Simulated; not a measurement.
## Vibrations at V_Al-H4 in AlAs (F-43m)

Aim: the vibrational modes that V_Al-H4 brings to AlAs (F-43m) at charge +1. Model: a cell of 64 host atoms with 1 Al taken out and 4 H put in, relaxed beforehand.

Method: plane-wave PAW DFT, LDA; finite-displacement force constants among the atoms nearest to a defect, the others at rest.

## (1) Set-up

The cell holds 67 atoms: 31 Al, 32 As and 4 H. Cell: a = 11.258 Å, b = 11.258 Å, c = 11.258 Å, α = 90.0°, β = 90.0°, γ = 90.0°. It derives from AlAs (space group F-43m). Nearest the centre at fractional (0.500, 0.500, 0.500): H67 at 1.18 Å, H65 at 1.18 Å, H66 at 1.18 Å, H64 at 1.18 Å, As53 at 2.69 Å, As31 at 2.69 Å, As46 at 2.69 Å, As8 at 2.70 Å. The cell carries charge +1.

The cell's shortest repeat is 11.3 Å.

## (2) Vibrational modes, charge +1

Displacing only the atoms next to the defect is far cheaper than the whole cell and serves for modes that stay there; each atom costs up to six self-consistent solves.

The 14 atoms nearest to the defect's starting centre are displaced in turn, the others stay at rest.

The choice cuts a shell of neighbours at 4.05 Å, so modes on the outermost atoms depend on the cut, which can also split degenerate modes.

File phon.qp1/input.yaml:

```yaml
crystal:
  lattice:
    - [11.25805814, 0.0, 0.0]
    - [0.0, 0.0, -11.25805814]
    - [0.0, 11.25805814, 0.0]
  atoms:
    - { symbol: Al, position: [-0.00034078428, -0.00028893513, -7.630756e-05] }
    - { symbol: Al, position: [-0.00036657278, 0.2491145953, 0.24936174488] }
    - { symbol: Al, position: [0.24927675469, -0.00045731306, 0.24940667515] }
    - { symbol: Al, position: [0.24936021544, 0.24923838903, -0.00045125201] }
    - { symbol: As, position: [0.12338437826, 0.12325327709, 0.37410707832] }
    - { symbol: As, position: [0.12347166189, 0.37373179646, 0.12354686824] }
    - { symbol: As, position: [0.37386921072, 0.12360743907, 0.12368369797] }
    - { symbol: As, position: [0.36173935431, 0.36162016297, 0.3618933443] }
    - { symbol: Al, position: [-0.00041933233, -0.00032653536, 0.50000042567] }
    - { symbol: Al, position: [1.383567e-05, 0.24935347992, 0.75028315392] }
    - { symbol: Al, position: [0.24909376976, -0.0002487528, 0.75047717182] }
    - { symbol: Al, position: [0.2453281988, 0.24505274486, 0.50261488087] }
    - { symbol: As, position: [0.12454437571, 0.12464885482, 0.8749971017] }
    - { symbol: As, position: [0.1241328385, 0.37456287779, 0.62492818649] }
    - { symbol: As, position: [0.37444683285, 0.12381339143, 0.62522044788] }
    - { symbol: As, position: [0.37467726004, 0.37453884466, 0.87547438379] }
    - { symbol: Al, position: [-0.00024434859, 0.49970199269, -5.554648e-05] }
    - { symbol: Al, position: [3.288218e-05, 0.75024823507, 0.24934904106] }
    - { symbol: Al, position: [0.24508019206, 0.50232574159, 0.24556666533] }
    - { symbol: Al, position: [0.24934405043, 0.75010161927, 7.258142e-05] }
    - { symbol: As, position: [0.12387607375, 0.62486377909, 0.37479002736] }
    - { symbol: As, position: [0.12474506673, 0.87486369869, 0.12470817603] }
    - { symbol: As, position: [0.37440462236, 0.62472289107, 0.12429080493] }
    - { symbol: As, position: [0.3746703908, 0.87542026155, 0.37458770938] }
    - { symbol: Al, position: [-0.000359775, 0.49968064793, 0.49996463824] }
    - { symbol: Al, position: [-0.00039594247, 0.75003052862, 0.75033750017] }
    - { symbol: Al, position: [0.2453521169, 0.49697039206, 0.75426729373] }
    - { symbol: Al, position: [0.24530189221, 0.75424983319, 0.49697924453] }
    - { symbol: As, position: [0.12352163339, 0.62547147898, 0.87617040444] }
    - { symbol: As, position: [0.12340478505, 0.8759053156, 0.62570901484] }
    - { symbol: As, position: [0.36177435947, 0.63788542614, 0.6378433721] }
    - { symbol: As, position: [0.3739029297, 0.87604645731, 0.87629643876] }
    - { symbol: Al, position: [0.49966153411, -0.00026662451, 8.846561e-05] }
    - { symbol: Al, position: [0.50263467985, 0.24537950604, 0.24533824487] }
    - { symbol: Al, position: [0.75006663183, -0.0002317209, 0.24951431234] }
    - { symbol: Al, position: [0.7502628271, 0.24911833879, 5.6379e-05] }
    - { symbol: As, position: [0.62478894984, 0.12394140603, 0.3747355266] }
    - { symbol: As, position: [0.62501499626, 0.37461332823, 0.12399233758] }
    - { symbol: As, position: [0.87473966069, 0.12446774948, 0.12491593149] }
    - { symbol: As, position: [0.87556165011, 0.37450141912, 0.37458309129] }
    - { symbol: Al, position: [0.49961504525, -0.00029453252, 0.49995892632] }
    - { symbol: Al, position: [0.49705846875, 0.24504391419, 0.75440393251] }
    - { symbol: Al, position: [0.75024264269, -0.00048367614, 0.75033518711] }
    - { symbol: Al, position: [0.75417881495, 0.24528578567, 0.49695825345] }
    - { symbol: As, position: [0.62563207323, 0.12324912318, 0.87626789591] }
    - { symbol: As, position: [0.63771945485, 0.36157320034, 0.63792368999] }
    - { symbol: As, position: [0.87596166118, 0.1235851978, 0.62574820196] }
    - { symbol: As, position: [0.87608383912, 0.37379863993, 0.87622972916] }
    - { symbol: Al, position: [0.49961420821, 0.49972452014, -7.593852e-05] }
    - { symbol: Al, position: [0.49701347915, 0.75400321037, 0.24533814381] }
    - { symbol: Al, position: [0.75435920277, 0.49695800516, 0.24527424757] }
    - { symbol: Al, position: [0.75023238978, 0.75019450263, -0.00042516418] }
    - { symbol: As, position: [0.63784649487, 0.63759489932, 0.36183041961] }
    - { symbol: As, position: [0.62560227375, 0.8758488991, 0.12357684635] }
    - { symbol: As, position: [0.87609170609, 0.6257191977, 0.12354235249] }
    - { symbol: As, position: [0.87600331293, 0.87589421755, 0.37402114239] }
    - { symbol: Al, position: [0.5025269131, 0.75432870789, 0.75436264098] }
    - { symbol: Al, position: [0.75407772133, 0.5023425335, 0.75454729696] }
    - { symbol: Al, position: [0.75426013136, 0.75407363548, 0.50265403456] }
    - { symbol: As, position: [0.62477103326, 0.62488919165, 0.87563161908] }
    - { symbol: As, position: [0.62497834858, 0.87546922312, 0.62495659453] }
    - { symbol: As, position: [0.87535233067, 0.62470292893, 0.62520813803] }
    - { symbol: As, position: [0.87492026118, 0.87477987241, 0.87487304452] }
    - { symbol: H, position: [0.43921345495, 0.43934761723, 0.43954268312] }
    - { symbol: H, position: [0.43951132106, 0.56037550727, 0.5602287375] }
    - { symbol: H, position: [0.55988838039, 0.43937571297, 0.56069535722] }
    - { symbol: H, position: [0.56032677764, 0.55981007367, 0.43936435873] }
  host:
    repeats: [2, 2, 2]
    atoms:
      - { symbol: Al, position: [0.0, 0.0, 0.0] }
      - { symbol: Al, position: [0.0, 0.5, 0.5] }
      # ... 6 more atoms of the perfect host
total_charge: 1
basis:
  ecutwfc: 420
  xc_grid: 2
hamiltonian:
  xc: lda
kpoints:
  mp_grid: { grid: [1, 1, 1] }
scf:
  occupations: { method: fermi_dirac, width: 0.01 }
  max_iter: 80
output: {}
checkpoint:
  read: "../qp1.relax_smeared.run"
  write: "../phon.qp1.run"
  compress: false
  write_wavefunctions: false
  write_every: 100000
phonons:
  supercell: [1, 1, 1]
  displaced_sites: [7, 26, 30, 43, 45, 49, 52, 56, 57, 58, 63, 64, 65, 66]
```

Command:

```console
dft run input.yaml --threads 4 --pin off --max-ram 14131MiB --backend cpu --events-out ev --progress --plain --runs-dir out
```

Numbers of over 12 decimals in the logs are rounded to 6 here.

Output:

```text
[... repeated set-up lines and file paths are left out, and long positions are rounded to six places ...]
Engine: dft, aarch64-unknown-linux-gnu
Pseudopotentials: kind: paw
Pseudopotential: Al, paw, valence charge 3, recommended cutoff 420 eV (normal), Al.paw
Pseudopotential: As, paw, valence charge 15, recommended cutoff 420 eV (normal), As.paw
Pseudopotential: H, paw, valence charge 1, recommended cutoff 420 eV (normal), H.paw
Functional definition: SPW92
  exchange = slater_x
  correlation = pw_c
Crystal: 67 atoms, lattice volume = 1426.890 Å³
Basis set: ecut = 420 eV, 27825 PW (Γ), exchange–correlation on 160×160×160 points (8 copies of the dense FFT grid, shifted against one another)
Bands: 355, of which v1, the nominal top of the filled ones, is band 288 counted from 1 (287 counted from 0)
Symmetry: 1 space group operations
k-points: 1
Non-local potential: Al, projectors of the file, l = 0: 2, l = 1: 2, l = 2: 1
Non-local potential: As, projectors of the file, l = 0: 2, l = 1: 2, l = 2: 3, l = 3: 1
Non-local potential: H, projectors of the file, l = 0: 2, l = 1: 1
PAW form: soft (Blöchl's): semilocal exchange-correlation on the pseudo side does not see the compensation charge
PAW frozen core: Al, regenerated for the run's functional, and the local potential with it (the file was generated under x = pbe(κ = 0.804, μ = 0.219515), c = pbe(β = 0.066725))
PAW frozen core: As, regenerated for the run's functional, and the local potential with it (the file was generated under x = pbe(κ = 0.804, μ = 0.219515), c = pbe(β = 0.066725))
PAW one-centre angular grid: Al, 110 points (default); XC on 64 Gauss nodes
PAW one-centre angular grid: As, 590 points (default); XC on 64 Gauss nodes
PAW one-centre angular grid: H, 110 points (default); XC on 64 Gauss nodes
Initial density: read from a saved state, or passed on in memory by an earlier SCF of this step, an earlier step, the calling program or the single point that the run made first
Initial wavefunctions: those read from a saved state, or passed on in memory by an earlier step or the calling program
Functional: x = slater, c = lda
iter 1 solved again at ethr=1.50e-12 eV; its pass at ethr=3.10e-3 eV (dr2=8.65e-9 eV) is discarded
SCF iter   1: F=—  HF=-168750.042989 eV  |F-HF|=—  |Δ(HF+E_count)|=         —  Δρ=5.62e-7  dr2=8.65e-9  ethr=1.50e-12  ⟨swp⟩=2.0  Hψ=1117  notcnv=0
preconditioner: auto → Resta (q_TF=auto, 2.345 Å⁻¹)  ε∞=4.3  [insulator: Δε(μ)=1.413 eV  Ē_g=8.638 eV  σ=0.010 eV  W_gap=1.00  n_scr=304 (ndim 8)  ℏωp=15.7 eV  f_vac=0.009  D(μ)=0.00/eV (n_scr^D=0)  ε∞_Penn≈4.3]
SCF iter   2: F=—  HF=-168750.042989 eV  |F-HF|=—  |Δ(HF+E_count)|=  6.40e-10  Δρ=3.83e-7  dr2=4.09e-9  ethr=1.50e-12  ⟨swp⟩=1.0  Hψ=355  notcnv=0
SCF iter   3: F=—  HF=-168750.042989 eV  |F-HF|=—  |Δ(HF+E_count)|=  7.57e-10  Δρ=1.19e-7  dr2=1.47e-10  ethr=1.00e-12  ⟨swp⟩=2.0  Hψ=437  notcnv=0
SCF iter   4: F=-168750.042989 eV  HF=-168750.042989 eV  |F-HF|=1.75e-10  |Δ(HF+E_count)|=  2.91e-11  Δρ=5.20e-8  dr2=2.38e-11  ethr=1.00e-12  ⟨swp⟩=4.0  Hψ=1004  notcnv=0
SCF 1 converged in 4 iterations: F = -168750.042989 eV  dr2 = 2.38e-11
[...]
SCF 2 converged in 8 iterations: F = -168750.042945 eV  dr2 = 5.93e-13
[...]
SCF 3 converged in 3 iterations: F = -168750.042968 eV  dr2 = 1.91e-12
[...]
SCF 4 converged in 8 iterations: F = -168750.042966 eV  dr2 = 5.86e-13
[...]
SCF 5 converged in 3 iterations: F = -168750.042948 eV  dr2 = 1.88e-12
[...]
SCF 6 converged in 7 iterations: F = -168750.042947 eV  dr2 = 5.38e-12
[...]
SCF 7 converged in 3 iterations: F = -168750.042961 eV  dr2 = 2.23e-12
[...]
SCF 8 converged in 8 iterations: F = -168750.042957 eV  dr2 = 4.87e-13
[...]
SCF 9 converged in 3 iterations: F = -168750.042932 eV  dr2 = 2.23e-12
[...]
SCF 10 converged in 8 iterations: F = -168750.042951 eV  dr2 = 4.96e-13
[...]
SCF 11 converged in 3 iterations: F = -168750.042937 eV  dr2 = 2.17e-12
[...]
SCF 12 converged in 8 iterations: F = -168750.042935 eV  dr2 = 4.66e-13
[...]
SCF 13 converged in 3 iterations: F = -168750.042953 eV  dr2 = 2.02e-12
[...]
SCF 14 converged in 8 iterations: F = -168750.042947 eV  dr2 = 5.08e-13
[...]
SCF 81 converged in 3 iterations: F = -168750.042945 eV  dr2 = 1.94e-12
[...]
SCF 82 converged in 7 iterations: F = -168750.042952 eV  dr2 = 5.35e-12
[...]
SCF 83 converged in 3 iterations: F = -168750.042957 eV  dr2 = 2.34e-12
[...]
SCF 84 converged in 8 iterations: F = -168750.042948 eV  dr2 = 5.71e-13
[...]
SCF 85 converged in 3 iterations: F = -168750.042966 eV  dr2 = 1.99e-12
SCF converged after 4 iterations
Free energy (F): -168750.042989 eV
Harris-Foulkes:  -168750.042989 eV  (|F-HF|=1.75e-10)
Internal energy: -168750.042989 eV  (E = F + TS)
E sigma→0 (E₀):  -168750.042989 eV
Fermi energy:    6.914091 eV
--- Per-component energies (eV) ---
  E_band       = -8657.293341
  E_kinetic    = 4128.293135
  E_local      = -67833.747628  (includes V_loc(G=0)·N_el)
  E_nonlocal   = -20935.740149
  E_hartree    = 36195.446235
  E_xc         = -3786.138949
  E_vxc        = -3508.812988  (∫ρ·V_xc dr)
  E_paw        = -69882.854492  (= ΣΔE_a)
  E_vpaw       = 7101.827551  (= ΣTr[D̂ρ^β])
  E_aug_tail   = -0.004272  (compensation charges beyond the density's cutoff)
  E_ewald      = -46703.431444
  E_core_change = 68.134574  (= ΣΔE_core)
  E_smearing   = -0.000000  (= −TS)
  E_closure    = 0.000000  (closes the sum)
  E_deformation_potential = 13.072378  (in the stress; not in F)
  Σ components = -168750.042989   (vs F -168750.042989, Δ=0.00e0)
--- Forces (eV/Å), atoms counted from 1 ---
  atom   1  Al     0.00225763    -0.00217781     0.00045506
  atom   2  Al    -0.00062837    -0.00267241     0.00745350
  [... 5 atoms left out ...]
  atom   8  As     0.00495063     0.00282741    -0.00358513
  [... 22 atoms left out ...]
  atom  31  As     0.00108325    -0.00207695     0.00421788
  [... 14 atoms left out ...]
  atom  46  As    -0.00131852    -0.00374558    -0.00611247
  [... 6 atoms left out ...]
  atom  53  As    -0.00380506     0.00251281     0.00176375
  [... 4 atoms left out ...]
  atom  58  Al     0.00726049     0.00235190     0.00378496
  atom  59  Al     0.00473171    -0.00111665    -0.00348897
  [... 4 atoms left out ...]
  atom  64  H      0.00049912     0.00202137    -0.00076767
  atom  65  H      0.00070293    -0.00045405     0.00093663
  atom  66  H     -0.00018401    -0.00188033     0.00064146
  atom  67  H     -0.00219422     0.00194108     0.00193204
  max |Σ_I F_I| component: 9.28e-8 eV/Å
--- Band table (eV) ---
  k-point 0: bands = ["-28.6792", "-28.6787", "-28.6784", "-28.6783", [... 347 left out ...] "11.9216", "11.9224", "11.9361", "11.9364"]
--- Phonons: 84 displaced members + reference (amplitude 0.0025 Å, Σ member SCF iterations 447) ---
  symmetry images taken by strict's conditions (phonons.symmetry_images: auto; settled by no image being taken that strict refuses)
  force constants formed among 14 of 67 sites (As 7, Al 26, As 30, Al 43, As 45, Al 49, As 52, Al 56, Al 57, Al 58, H 63, H 64, H 65, H 66); the other 53 at rest. The modes move the named sites alone.
  the frequencies, the zero-point energy and the sums are of the block with the acoustic sum rule laid on its rows. Row sums over every site: 7.0e-5 eV/Å² at the most
  transpose residual: 2.9e-5 eV/Å²
  largest component of a force at the reference: 7.3e-3 eV/Å on a named site, 9.7e-3 eV/Å on a site at rest
  frequencies among the named sites at Γ of the cell (cm⁻¹): 110.79 110.85 117.91 120.38 120.39 123.67 137.16 175.01 176.61 176.65 193.97 194.00 305.98 308.99 309.09 316.40 321.90 322.03 322.80 322.89 327.94 333.24 333.31 335.05 342.59 343.80 343.86 350.91 [...]
  unstable modes among the named sites: 0
  frequencies as built, with no sum rule (cm⁻¹): 110.79 110.85 117.91 120.38 120.39 123.67 137.16 175.01 176.61 176.65 193.97 194.00 305.98 308.99 309.09 316.40 321.90 322.03 322.80 322.89 327.94 333.24 333.31 335.05 342.59 343.80 343.86 350.90 351.68 351.72 [...]
  zero-point energy: 1.261687 eV/cell   skipped modes (ω ≤ 0): 0
  not written: the harmonic force-constant file, the file of eigenvectors (these modes' are written with the force constants), the density of states and the dispersion, which are of every site
```

It took 11 min on 4 threads of Arm Neoverse V2, shared host; peak memory 1.7 GiB.

Frequencies (cm⁻¹): 111, 111, 118, 120, 120, 124, 137, 175, 177, 177, 194, 194, 306, 309, 309, 316, 322, 322, 323, 323, 328, 333, 333, 335, 343, 344, 344, 351, 352, 352, 478, 478, 479, 508, 508, 531, 531, 535, 2146, 2146, 2147, 2164.

The highest modes, neighbours within 0.3 cm⁻¹ together, with the atoms that hold the largest share of the mass-weighted motion:

```
mode (cm⁻¹)  modes  mostly on  share
       2164      1  4 H atoms   0.99
       2147      1  2 H atoms   0.96
       2146      2  4 H atoms   0.99
        535      1  3 H atoms   0.93
        531      2  4 H atoms   0.96
        508      2  4 H atoms   0.94
        479      1  3 H atoms   0.92
        478      2  4 H atoms   0.93
```

Displacements in the mode at 2164 cm⁻¹, the longest set to 1:

```
atom      x      y      z
 H67  -0.58   0.58   0.58
 H64   0.57   0.57  -0.57
 H66  -0.55  -0.55  -0.55
 H65   0.55  -0.55   0.55
```

## (3) Summary of results

```yaml
atoms_displaced: 14
highest_modes: 2164, 2147, 2146 (2 modes), 535 cm⁻¹
highest_mode_lies_on: 4 H atoms, share 0.99
```

The highest mode among the displaced atoms lies at 2164 cm⁻¹, with a share of 0.99 on 4 H atoms. More than 3 % above the host's highest zone-centre mode (394 cm⁻¹, from a linear-response run of the host's unit cell, which may be at another functional or a lower cutoff, so it is good to some per cent) lie 2164 cm⁻¹ (4 H atoms), 2147 cm⁻¹ (2 H atoms), 2146 cm⁻¹ (2 modes, 4 H atoms), 535 cm⁻¹ (3 H atoms), 531 cm⁻¹ (2 modes, 4 H atoms), 508 cm⁻¹ (2 modes, 4 H atoms) and 3 more. A mode above the host's spectrum can't spread into the crystal, and holding atoms can only lower the highest mode, so that one is local unless the host has higher modes off the zone centre. In the relaxed cell the nearest neighbours of H67 are As53 at 1.51 Å, H64 at 1.92 Å and H65 at 1.92 Å. Deuterium moves the 2147 cm⁻¹ mode to 1531 cm⁻¹, a ratio of 1.402 against √2 = 1.414 for a hydrogen on a fixed wall. These values are harmonic: anharmonicity lowers a free stretch of hydrogen by some per cent, and for hydrogen in a short hydrogen bond or a bridge it is much larger. Limits: harmonic modes at zero temperature, the far atoms held, one cell of 67 atoms sampled at the zone centre, and LDA's own bond lengths, which move frequencies by a few per cent.

[Logs are printed without paths, hosts, clocks, repeated set-up lines and the standing remarks that a program may print on its own settings, such as how far it seeks lower states.]

[Hosts, paths, dates, database ids (printed as entryN), source tags and the programs' standing remarks are cut or masked in the printed files.]

[For some hosts the program warned that the k-mesh of the response run may be too coarse for force constants and the static dielectric constant; such warnings are not shown here.]
